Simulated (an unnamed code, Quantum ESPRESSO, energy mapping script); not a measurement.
# CrTe in the zinc-blende structure: exchange couplings from total energies, part 2 of 2

Wanted: the magnetic order of CrTe in the zinc-blende structure, its couplings and an estimate of its ordering temperature, by PBE+U (4.62 eV), QE, GBRV.

PBE with U = 4.62 eV on Cr d, ortho-atomic projectors, occupation width 0.25 eV; plane waves, U on orthogonalised atomic orbitals unless named otherwise, collinear spin, no spin–orbit coupling.

So far. Step 3 (Compensated +− start in cell A (4 atoms)): The run ends antiferromagnetic, 208.99 meV a magnetic atom above the parallel order of its cell (energies taken at zero occupation width, not the printed F). Step 4 (Order 3: parallel, cell B of 4 atoms): The run ends ferromagnetic. For each magnetic atom its energy differs from the parallel run of the first cell by -0.27 meV, an error that one common reference would have brought in.

### 5. Order 4: compensated +−, cell B of 4 atoms

Level of this step: PBE with U = 4.62 eV on Cr d, ortho-atomic projectors, GBRV potentials (Quantum ESPRESSO).

This order reverses 8 of the 12 neighbours at 4.43 Å and 0 of the 6 neighbours at 6.27 Å, counted for an average magnetic atom.

Contents of pw.in:

```
&control
  calculation = 'scf'
  prefix = 'pw'
  outdir = './tmp/'
  pseudo_dir = './pseudo/'
  verbosity = 'low'
/
&system
  ibrav = 0
  nat = 4
  ntyp = 3
  ecutwfc = 45
  ecutrho = 360
  nbnd = 31
  occupations = 'smearing'
  smearing = 'fd'
  degauss = 0.0183747
  nspin = 2
  starting_magnetization(1) = 0.2143
  starting_magnetization(2) = -0.2143
/
&electrons
  conv_thr = 1.0e-08
  electron_maxstep = 120
  mixing_beta = 0.3
  mixing_mode = 'plain'
/
ATOMIC_SPECIES
  Cr1 51.9961 Cr.upf
  Cr2 51.9961 Cr.upf
  Te 127.6000 Te.upf
CELL_PARAMETERS angstrom
  0.00000000 -3.13401183 -3.13401183
  0.00000000 3.13401183 -3.13401183
  6.26802366 0.00000000 0.00000000
ATOMIC_POSITIONS crystal
  Cr1 0.50000000 0.50000000 0.50000000
  Cr2 0.00000000 0.00000000 0.00000000
  Te 0.00000000 0.50000000 0.75000000
  Te 0.50000000 0.00000000 0.25000000
K_POINTS automatic
  7 7 5 0 0 0
HUBBARD {ortho-atomic}
U Cr1-3d 4.62
U Cr2-3d 4.62
```

Run with:

```bash
> OMP_NUM_THREADS=1 mpirun -n 8 pw.x -nk 8 -in pw.in > pw.out
```

What it wrote:

```text
[banner, memory and clock lines left out]
Program PWSCF v.7.5 starts
[...]
unit-cell volume          =     830.9186 (a.u.)^3
     number of atoms/cell      =            4
[...]
number of electrons       =        40.00
     number of Kohn-Sham states=           31
     kinetic-energy cutoff     =      45.0000  Ry
     charge density cutoff     =     360.0000  Ry
[...]
The total energy is F=E-TS. E is the sum of the following terms:
     one-electron contribution =    -273.58128639 Ry
     hartree contribution      =     146.45629084 Ry
     xc contribution           =     -74.36500423 Ry
     ewald contribution        =    -202.35181373 Ry
     Hubbard energy            =       0.19806473 Ry
     total magnetization       =     0.00 Bohr mag/cell
     absolute magnetization    =     9.22 Bohr mag/cell
     convergence has been achieved in  15 iterations
[key lines of the parts left out:]
!    total energy              =    -403.69024234 Ry
the Fermi energy is     5.5031 ev
```

The run ends antiferromagnetic, 289.45 meV a magnetic atom above the parallel order of its cell (energies taken at zero occupation width, not the printed F).

### 6. Parallel start in cell C (6 atoms)

A new cell needs its own zero of energy.

Contents of pw.in:

```
&control
  calculation = 'scf'
  prefix = 'pw'
  outdir = './tmp/'
  pseudo_dir = './pseudo/'
  verbosity = 'low'
/
&system
  ibrav = 0
  nat = 6
  ntyp = 2
  ecutwfc = 45
  ecutrho = 360
  nbnd = 50
  occupations = 'smearing'
  smearing = 'fd'
  degauss = 0.0183747
  nspin = 2
  starting_magnetization(1) = 0.2143
/
&electrons
  conv_thr = 1.5e-08
  electron_maxstep = 120
  mixing_beta = 0.3
  mixing_mode = 'plain'
/
ATOMIC_SPECIES
  Cr 51.9961 Cr.upf
  Te 127.6000 Te.upf
CELL_PARAMETERS angstrom
  0.00000000 3.13401183 3.13401183
  -3.13401183 0.00000000 -3.13401183
  -6.26802366 -6.26802366 6.26802366
ATOMIC_POSITIONS crystal
  Cr 0.00000000 0.00000000 0.00000000
  Cr 0.33333333 0.66666667 0.66666667
  Cr 0.66666667 0.33333333 0.33333333
  Te 0.33333333 0.66666667 0.91666667
  Te 0.66666667 0.33333333 0.58333333
  Te 0.00000000 0.00000000 0.25000000
K_POINTS automatic
  8 8 3 0 0 0
HUBBARD {ortho-atomic}
U Cr-3d 4.62
```

What it wrote:

```text
[banner, memory and clock lines left out]
Program PWSCF v.7.5 starts
[...]
unit-cell volume          =    1246.3779 (a.u.)^3
     number of atoms/cell      =            6
[...]
number of electrons       =        60.00
     number of Kohn-Sham states=           50
     kinetic-energy cutoff     =      45.0000  Ry
     charge density cutoff     =     360.0000  Ry
[...]
The total energy is F=E-TS. E is the sum of the following terms:
     one-electron contribution =    -410.50264105 Ry
     hartree contribution      =     219.75611881 Ry
     xc contribution           =    -111.56347895 Ry
     ewald contribution        =    -303.52772060 Ry
     Hubbard energy            =       0.29604538 Ry
     total magnetization       =    12.02 Bohr mag/cell
     absolute magnetization    =    14.56 Bohr mag/cell
     convergence has been achieved in  14 iterations
[key lines of the parts left out:]
!    total energy              =    -605.58658449 Ry
the Fermi energy is     5.5828 ev
```

The run ends ferromagnetic. For each magnetic atom its energy differs from the parallel run of the first cell by 0.58 meV, an error that one common reference would have brought in.

### 7. Order 6: uncompensated ++−, cell C of 6 atoms

This order reverses 4 of the 12 neighbours at 4.43 Å and 4 of the 6 neighbours at 6.27 Å, counted for an average magnetic atom.

Changes to pw.in since step 6:

```diff
@@ -10,6 +10,6 @@
   nat = 6
-  ntyp = 2
+  ntyp = 3
   ecutwfc = 45
   ecutrho = 360
-  nbnd = 50
+  nbnd = 47
   occupations = 'smearing'
@@ -19,2 +19,3 @@
   starting_magnetization(1) = 0.2143
+  starting_magnetization(2) = -0.2143
 /
@@ -27,3 +28,4 @@
 ATOMIC_SPECIES
-  Cr 51.9961 Cr.upf
+  Cr1 51.9961 Cr.upf
+  Cr2 51.9961 Cr.upf
   Te 127.6000 Te.upf
@@ -34,5 +36,5 @@
 ATOMIC_POSITIONS crystal
-  Cr 0.00000000 0.00000000 0.00000000
-  Cr 0.33333333 0.66666667 0.66666667
-  Cr 0.66666667 0.33333333 0.33333333
+  Cr1 0.00000000 0.00000000 0.00000000
+  Cr1 0.33333333 0.66666667 0.66666667
+  Cr2 0.66666667 0.33333333 0.33333333
   Te 0.33333333 0.66666667 0.91666667
@@ -43,2 +45,3 @@
 HUBBARD {ortho-atomic}
-U Cr-3d 4.62
+U Cr1-3d 4.62
+U Cr2-3d 4.62
```

What it wrote:

```text
[banner, memory and clock lines left out]
Program PWSCF v.7.5 starts
[...]
unit-cell volume          =    1246.3779 (a.u.)^3
     number of atoms/cell      =            6
[...]
number of electrons       =        60.00
     number of Kohn-Sham states=           47
     kinetic-energy cutoff     =      45.0000  Ry
     charge density cutoff     =     360.0000  Ry
[...]
The total energy is F=E-TS. E is the sum of the following terms:
     one-electron contribution =    -410.43705369 Ry
     hartree contribution      =     219.71664606 Ry
     xc contribution           =    -111.55542494 Ry
     ewald contribution        =    -303.52772060 Ry
     Hubbard energy            =       0.29641243 Ry
     total magnetization       =     3.98 Bohr mag/cell
     absolute magnetization    =    14.28 Bohr mag/cell
     convergence has been achieved in  19 iterations
[key lines of the parts left out:]
!    total energy              =    -605.56302704 Ry
the Fermi energy is     5.5478 ev
```

The run ends ferrimagnetic, 131.73 meV a magnetic atom above the parallel order of its cell (energies taken at zero occupation width, not the printed F).

### 8. Mapping onto a Heisenberg model

Each energy difference is a sum of couplings weighted by the pairs that the order reverses. A few near shells are fitted to the differences by least squares. Energies are those extrapolated to zero occupation width, not the free energies F.

The orders side by side; each is measured from the parallel order in the same cell and on the same mesh:

```tsv
order	atoms	energy (meV a magnetic atom)	moments (μB)	moments kept as typed	opposed neighbours at 4.43, 6.27 Å
parallel in cell A	4	0.00	3.95	yes	0, 0
compensated +− in cell A	4	208.99	3.94	yes	6, 6
parallel in cell B	4	0.00	3.95	yes	0, 0
compensated +− in cell B	4	289.45	3.94	yes	8, 0
parallel in cell C	6	0.00	3.95	yes	0, 0
uncompensated ++− in cell C	6	131.73	3.94 to 3.95	yes	4, 4
```

The Heisenberg fit (each pair counts twice, positive J is ferromagnetic):

```tsv
pair	distance (Å)	neighbours	J (meV)
Cr–Cr	4.43	12	18.1
Cr–Cr	6.27	6	-0.967
```

A numerical setting here is looser than careful runs use (occupation width 0.25 eV); how much that matters here was not tested apart from the other changes.

The first set of runs (PBE+U (3.85 eV), QE, GBRV) serves for comparison.

```tsv
quantity	this set	first set
J at 4.43 Å, meV	18.1	18.5
J at 6.27 Å, meV	-0.967	-0.830
ordering temperature, mean field, K	1635	1678
heat-capacity peak, Monte Carlo, K	1228	1260
```

The coupling that led in the first set goes from 18.5 to 18.1 meV.

[Logs and program files are shortened in this print: banners, set-up blocks, solver, clock and traceback lines can be left out without a mark of their own.]

[Logs are printed without paths, hosts, clocks, repeated set-up lines and the standing remarks that a program may print on its own settings, such as how far it seeks lower states.]

[Hosts, paths, dates, database ids (printed as entryN), source tags and the programs' standing remarks are cut or masked in the printed files.]

[Where a cell is said to come from a database of computed structures, the database is the Materials Project.]
